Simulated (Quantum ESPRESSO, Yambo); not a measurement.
# PtSeS (1T monolayer (Janus)): G0W0 with Yambo, start to end, part 3 of 3

Wanted: ground state, empty states, screening and self-energy for PtSeS (1T monolayer (Janus)).

Quantum ESPRESSO 7.5 and Yambo 5.3.0; PBE and many-body steps on it, plane waves. Known limits of the many-body steps: not at the basis limit; no spin polarisation; d states lean on the start; no spin-orbit coupling.

So far. Step 3 (Bands along the symmetry lines): The gap is 1.502 eV, −0.003 eV from the run before at this level. Step 4 (Empty states on the mesh, 6×6×1 mesh, 255 bands): On this mesh the gap is 1.684 eV. The earlier step found 1.505 eV, so this mesh misses an edge.

### 6. Screening and self-energy, 6×6×1 mesh, 131 bands, screening to 108.8 eV

G0W0 replaces the xc potential by the self-energy, built once from these orbitals. Only a window of levels is corrected, while the sums run over the empty bands that the input names.

This step: G0W0 on PBE, plane waves, norm-conserving pseudopotentials.

File gw2.in:

```
HF_and_locXC
gw0
dyson
ppa
em1d
rim_cut
rim_w
RandQpts= 3000000
RandGvec= 100 RL
CUTGeo= "slab z"
RandGvecW= 9 RL
EXXRLvcs= 104 Ry
VXCRLvcs= 416 Ry
Chimod= "HARTREE"
% BndsRnXp
 1 | 131 |
%
NGsBlkXp= 8 Ry
% LongDrXp
 1 | 1 | 0 |
%
% GbndRnge
 1 | 131 |
%
DysSolver= "n"
ExtendOut
PPAPntXp= 27.21138 eV
% QPkrange
 5 | 5 | 23 | 26 |
 7 | 7 | 23 | 26 |
 2 | 2 | 23 | 26 |
 1 | 1 | 23 | 26 |
%
```

Command:

```console
$ OMP_NUM_THREADS=1 mpirun -n 4 yambo -F gw2.in -J gw2 -C gw2 > gw2.log
```

The log of the run:

```text
 Yambo, version 5.3.0

 [02] CORE Variables Setup
 =========================

  [... cell, symmetries and grids as in the set-up ...]

  [02.05] Energies & Occupations
  ==============================

  [X] === General ===
  [X] Electronic Temperature                        :  0.000000  0.000000 [eV K]
  [X] Bosonic    Temperature                        :  0.000000  0.000000 [eV K]
  [X] Finite Temperature mode                       : no
  [X] El. density                                   :  0.27584E+24 [cm-3]
  [X] Fermi Level                                   : -0.075448 [eV]

  [X] === Gaps and Widths ===
  [X] Conduction Band Min                           :  1.684395 [eV]
  [X] Valence Band Max                              :  0.000000 [eV]
  [X] Filled Bands                                  :  24
  [X] Empty Bands                                   :   25  255
  [X] Direct Gap                                    :  1.804681 [eV]
  [X] Direct Gap localized at k                     :  2
  [X] Indirect Gap                                  :  1.684395 [eV]
  [X] Indirect Gap between kpts                     :   5   7
  [X] Last valence band width                       :  1.320086 [eV]
  [X] 1st conduction band width                     :  1.355459 [eV]

 [03] Transferred momenta grid and indexing
 ==========================================

 IBZ Q-points                                      :   7
 BZ  Q-points                                      :   36

 K/Q-points units:
 rlu = crystal or reduced units; cc = cartesian coordinates; iku = interal k-units

 Q [1]          [rlu]:  0.000000  0.000000  0.000000
 Q [2]          [rlu]:  0.30615E-17  0.16667       0.0000
 Q [3]          [rlu]:  0.61230E-17  0.33333       0.0000
 Q [4]          [rlu]: -0.91846E-17 -0.50000       0.0000
 Q [5]          [rlu]:  0.166667  0.166667  0.000000
 Q [6]          [rlu]:  0.166667  0.333333  0.000000
 Q [7]          [rlu]:  0.333333  0.333333  0.000000

 [04] Coloumb potential Random Integration (RIM)
 ===============================================

 Performing RIM of v_slab

  [04.01] RIM initialization
  ==========================

  * Diagonal components only detected *

  8 x (sBL volume)        :  0.046940 [a.u.]
  sBZ random points       :  3000000
  Points outside the sBZ  :  24001124
  RL volume               :  0.211232 [a.u.]
  Integrated volume       :  0.211222 [a.u.]

  [04.02] RIM integrals
  =====================

  Gamma point sphere radius             :  0.041051 [a.u.]
  Points outside the sphere             :  2398760
  [Int_sBZ(q=0) 1/q^2]*(Vol_sBZ)^(-1/3) =:  7.523175
                                 should be <:  7.795600

  Summary of Coulomb integrals for non-metallic bands |Q|[au] RIM/Bare

  Q [1] 0.100000E-4 0.965054 * Q [2] 0.174831 1.013146
  Q [5] 0.302816 1.028739 * Q [3] 0.349662 1.025894
  Q [6] 0.462559 1.018154 * Q [4] 0.524493 1.015091
  Q [7] 0.605632 1.011305
  Non-periodic chartesian directions : none
  Optical renormalization            :  28.34589 [au]
  Polarizability dimension           : length

 [05] Coloumb potential CutOffslab
 =================================

 Cut directionsZ
 Slab Cutoff:Z
 Symmetry test passed : yes

 [06] Dipoles
 ============

  [06.01] Setup: observables and procedures
  =========================================

  [WARNING] [x,Vnl] slows the Dipoles computation. To neglect it rename the ns.kb_pp file

 [07] Dynamic Dielectric Matrix (PPA)
 ====================================

 [WR./gw2//ndb.pp]---------------------------------------------------------------
  Brillouin Zone Q/K grids (IBZ/BZ)                :    7   36    7   36
  RL vectors                                       :  24571 [WF]
  Coulomb cutoff potential                         : slab z
  Electronic Temperature                           :  0.000000 [K]
  Bosonic    Temperature                           :  0.000000 [K]
  PPA    diel. fun.  energies                      : Perdew, Burke & Ernzerhof(X)+Perdew, Burke & Ernzerhof(C)
  wavefunctions                                    : Perdew, Burke & Ernzerhof(X)+Perdew, Burke & Ernzerhof(C)
  Global Gauge                                     : length
  X matrix size                                    :   463
  X band range                                     :    1  131
  X e/h energy range                               : -1.000000 -1.000000 [eV]
  X Time ordering                                  : R
  X Hxc Kernel                                     : HARTREE
  X Drude frequency                                :  0.000000  0.000000
  X poles                                          :  100.0000 [o/o]
  RL vectors in the sum                            :  24571
  [r,Vnl] included                                 : yes
  Field direction                                  :  0.707107E-5  0.707107E-5   0.00000
  BZ energy Double Grid                            : no
  BZ energy DbGd points                            : 0
  BZ Q point size factor                           : -1.000000
  X Optical Averaged directions                    : none

 [08] Local Exchange-Correlation + Non-Local Fock
 ================================================

 [VXC] Plane waves :  168305
 [EXS] Plane waves :  21009

 QP @ state[ 1 ] K range:  1  2
 QP @ state[ 1 ] b range:  23  26
 QP @ state[ 2 ] K range:   5   5
 QP @ state[ 2 ] b range:  23  26
 QP @ state[ 3 ] K range:   7   7
 QP @ state[ 3 ] b range:  23  26

 [xc] Functional : Perdew, Burke & Ernzerhof(X)+Perdew, Burke & Ernzerhof(C)
 [xc] LIBXC used to calculate xc functional
  PP Number of Atomic Species                      :  3
  NLCC RL compoments                               :  168305
  PP Number of Atomic Species                      :  3
  NLCC RL compoments                               :  168305

 [xc] E_xc :  -39.10072 [Ha]
      E_xc :  -78.20145 [Ry]

  Local XC kind (lXC) : Perdew, Burke & Ernzerhof(X)+Perdew, Burke & Ernzerhof(C)
  Non-Local XC kind (nlXC) : Hartree-Fock

  Corrections @ K [1] :  [eV]
 <23|nlXC|23> = -16.23469  0.58712E-17 <23|lXC|23> = -14.42648 -0.37763E-15
 <24|nlXC|24> = -16.23467 -0.37848E-18 <24|lXC|24> = -14.42648 -0.18882E-15
 <25|nlXC|25> = -13.67286  0.30376E-17 <25|lXC|25> = -17.40668 -0.37763E-15
 <26|nlXC|26> = -13.67287  0.43572E-17 <26|lXC|26> = -17.40668  0.000000

  Corrections @ K [2] :  [eV]
 <23|nlXC|23> = -17.64015  0.53030E-18 <23|lXC|23> = -15.46729  0.18882E-15
 <24|nlXC|24> = -18.11079  0.16840E-17 <24|lXC|24> = -15.53342 -0.18882E-15
 <25|nlXC|25> = -13.10638  0.99659E-18 <25|lXC|25> = -16.27322  0.000000
 <26|nlXC|26> = -13.25198  0.19167E-17 <26|lXC|26> = -16.98333 -0.18882E-15

  Corrections @ K [5] :  [eV]
 <23|nlXC|23> = -20.59470  0.64101E-17 <23|lXC|23> = -17.33995 -0.94408E-16
 <24|nlXC|24> = -17.75075  0.43336E-17 <24|lXC|24> = -15.32246  0.000000
 <25|nlXC|25> = -12.59272 -0.17826E-19 <25|lXC|25> = -15.94714 -0.94408E-16
 <26|nlXC|26> = -12.95844 -0.52913E-17 <26|lXC|26> = -16.46767 -0.16964E-16

  Corrections @ K [7] :  [eV]
 <23|nlXC|23> = -21.80179  0.47119E-17 <23|lXC|23> = -18.16912  0.18882E-15
 <24|nlXC|24> = -21.61509 -0.33392E-17 <24|lXC|24> = -17.93470  0.94408E-16
 <25|nlXC|25> = -12.76673  0.38481E-17 <25|lXC|25> = -16.25906  0.000000
 <26|nlXC|26> = -12.94528  0.55726E-20 <26|lXC|26> = -16.66239 -0.47204E-16

  [08.01] Hartree-Fock occupations report
  =======================================

  [Hartree-Fock] === General ===
  [Hartree-Fock] Electronic Temperature             :  0.000000  0.000000 [eV K]
  [Hartree-Fock] Bosonic    Temperature             :  0.000000  0.000000 [eV K]
  [Hartree-Fock] Finite Temperature mode            : no
  [Hartree-Fock] El. density                        :  0.27584E+24 [cm-3]
  [Hartree-Fock] Fermi Level                        : -0.075448 [eV]

  [Hartree-Fock] === Gaps and Widths ===
  [Hartree-Fock] Conduction Band Min                :  1.890094 [eV]
  [Hartree-Fock] Valence Band Max                   : -0.487033 [eV]
  [Hartree-Fock] Filled Bands                       :  24
  [Hartree-Fock] Empty Bands                        :   25  255
  [Hartree-Fock] Direct Gap                         :  2.377127 [eV]
  [Hartree-Fock] Direct Gap localized at k          :  3
  [Hartree-Fock] Indirect Gap                       :  2.377127 [eV]
  [Hartree-Fock] Indirect Gap between kpts          :  3  3
  [Hartree-Fock] Last valence band width            :  3.928619 [eV]
  [Hartree-Fock] 1st conduction band width          :  4.883585 [eV]

 [09] Dyson equation: Newton solver
 ==================================

  [09.01] RIM-W interpolation
  ===========================

  [WARNING] RIM-W works only for 2D semiconductors with slab cutoff
  Found compatible q grid: 2D
  q_min[ 1 ]:  0.16667      0.42445E-12   0.0000     [rlu]
   0.166667  0.083333  0.000000 [iku]
  q_min[ 2 ]:  0.30615E-17  0.16667       0.0000     [rlu]
  -0.15775E-10  0.16667       0.0000     [iku]
  G-vectors :   9
  G-vectors loaded:   63
  Number of interpolated frequencies:  2

  Evaluating coefficients q = 0
  Evaluating coefficients q = 0

  [09.02] RIM-W integrals
  =======================

  8 x (sBL volume)        :  0.046940 [a.u.]
  sBZ random points       :  3000000
  Points outside the sBZ  :  24001124
  RL volume               :  0.211232 [a.u.]
  Integrated volume       :  0.211222 [a.u.]

  [09.03] RIM integrals
  =====================

  Comparison between head Wc = W - v averages: < Wc > [au] RIM-W/RIM

   < -Wc [Q = 1] > 0.371626E-1 0.511343E-4 * < -Wc [Q = 2] > 0.005619 0.005436
   < -Wc [Q = 3] > 0.101755E-2 0.997029E-3 * < -Wc [Q = 4] > 0.341426E-3 0.337765E-3
   < -Wc [Q = 5] > 0.001491 0.001456 * < -Wc [Q = 6] > 0.481214E-3 0.475364E-3
   < -Wc [Q = 7] > 0.222034E-3 0.219553E-3

  Comparison between head Wc = W - v averages: < Wc > [au] RIM-W/RIM

   < -Wc [G = 1,G`=0] > 0.371626E-1 0.511343E-4 * < -Wc [G = 2,G`=0] >-0.002175 0.000000
   < -Wc [G = 3,G`=0] >-0.002175 0.000000 * < -Wc [G = 4,G`=0] > 0.267613E-4  0.00000
   < -Wc [G = 5,G`=0] > 0.267208E-4  0.00000 * < -Wc [G = 6,G`=0] > 0.128436E-3  0.00000
   < -Wc [G = 7,G`=0] > 0.128470E-3  0.00000 * < -Wc [G = 8,G`=0] >-0.279601E-4  0.00000
   < -Wc [G = 9,G`=0] >-0.279601E-4  0.00000

 [10] G0W0 (W PPA)
 =================

 [  GW  ] Bands range     :    1  131
 [GW/PPA] G damping       :  0.100000 [eV]

 QP @ state[ 1 ] K range:  1  2
 QP @ state[ 1 ] b range:  23  26
 QP @ state[ 2 ] K range:   5   5
 QP @ state[ 2 ] b range:  23  26
 QP @ state[ 3 ] K range:   7   7
 QP @ state[ 3 ] b range:  23  26

  Sc/G bands                                       :    1  131
  Sc/G damping                                     :  0.100000 ev
  Sc bands terminator                              : no
  Sx RL components                                 :  21009

  QP @ state[ 1 ] K range                          :  1  2
  QP @ state[ 1 ] b range                          :  23  26
  QP @ state[ 2 ] K range                          :   5   5
  QP @ state[ 2 ] b range                          :  23  26
  QP @ state[ 3 ] K range                          :   7   7
  QP @ state[ 3 ] b range                          :  23  26
  GF energies kind                                 : Perdew, Burke & Ernzerhof(X)+Perdew, Burke & Ernzerhof(C)
  GF WF`s kind                                     : Perdew, Burke & Ernzerhof(X)+Perdew, Burke & Ernzerhof(C)
  Xs energies kind                                 : Perdew, Burke & Ernzerhof(X)+Perdew, Burke & Ernzerhof(C)
  Xs WF`s kind                                     : Perdew, Burke & Ernzerhof(X)+Perdew, Burke & Ernzerhof(C)

 [14] Game Over & Game summary
```

This step gave:

| Item | Value |
| --- | --- |
| G0W0 gap on the mesh | 2.894 eV |
| starting gap on the mesh | 1.684 eV |
| k of the valence top | 0, 0.1667, 0 |
| k of the conduction bottom | 0.3333, 0.3333, 0 |
| least direct G0W0 gap on the computed points | 2.987 eV |
| Z at the valence top | 0.7404 |
| Z at the conduction bottom | 0.7457 |

The gap on the mesh goes from 1.68 eV to 2.89 eV, a correction of +1.21 eV. The start differs from the 1.50 eV found before because the two sample other k points.

Limits: finite bands, cutoff and mesh; no spin polarisation; d states lean on the start; no spin-orbit coupling. v1 is the top filled band, c1 the lowest empty one. Levels before and after the correction, in eV, zero at the valence-band top of each column:

```
           conduction bottom  valence top
Kohn-Sham               1.68         0.00
     G0W0               2.89         0.00
```

```
                        level  energy (eV)
Kohn-Sham      (0 0.167 0) v2       -0.169
Kohn-Sham      (0 0.167 0) v1       -0.005
Kohn-Sham      (0 0.167 0) c1        1.800
Kohn-Sham      (0 0.167 0) c2        2.716
Kohn-Sham  (0.333 0.333 0) v2       -0.996
Kohn-Sham  (0.333 0.333 0) v1       -0.735
Kohn-Sham  (0.333 0.333 0) c1        1.684
Kohn-Sham  (0.333 0.333 0) c2        2.156
     G0W0      (0 0.167 0) v2       -0.157
     G0W0      (0 0.167 0) v1        0.000
     G0W0      (0 0.167 0) c1        2.987
     G0W0      (0 0.167 0) c2        4.026
     G0W0  (0.333 0.333 0) v2       -0.818
     G0W0  (0.333 0.333 0) v1       -0.575
     G0W0  (0.333 0.333 0) c1        2.894
     G0W0  (0.333 0.333 0) c2        3.422
```

### 7. Where the time went

Times are wall times on the hardware named with each run, good to a factor of about two.

```
                          step     time  memory (GiB)
                  ground state     43 s          0.85
bands along the symmetry lines     25 s          0.65
      empty states on the mesh  2.3 min           2.1
```

### 8. Summary of results

```yaml
pbe_gap: 1.50 eV, indirect
g0w0_gap_on_the_mesh: 2.89 eV
g0w0_gap_over_the_zone_rigid_shift: 2.71 eV
gw_settings: 6×6×1 mesh, 131 bands, screening to 108.8 eV, Godby-Needs plasmon pole
known_limits: not at the basis limit; no spin polarisation; d states lean on the start; no spin-orbit coupling
```

What this shows: G0W0 moves the gap on the mesh from 1.68 eV to 2.89 eV (+1.21 eV), with Z of 0.74 and 0.75 at the edges. The mesh misses the band edges by 0.18 eV in all; a rigid shift gives 2.71 eV for the zone. The dearest step here is «screening and self-energy». Bands and cutoff are finite, so the gap is not at the basis limit. The miss can reach some tenths of an eV and take either sign; the mesh is an error of its own. A denser mesh or path gives a starting gap of 1.50 eV: the GW mesh misses a band edge, so its gaps are not the fundamental one. The runs have no spin polarisation. For a closed low-spin shell that is the natural state; where a d or f shell is open it is a constraint, and the gap is then not the crystal's own. With d states at the gap, one-shot GW leans hard on its start. The many-body steps are scalar-relativistic: spin-orbit coupling is not in them.

[Paths, hosts, dates, memory and timing lines, banners, echoed tables and standing remarks are left out of the program output.]

[Logs are printed without paths, hosts, clocks, repeated set-up lines and the standing remarks that a program may print on its own settings, such as how far it seeks lower states.]

[Runs of the session that timed out or met a known fault of the program may be left out.]

[Hosts, paths, dates, database ids (printed as entryN), source tags and the programs' standing remarks are cut or masked in the printed files.]
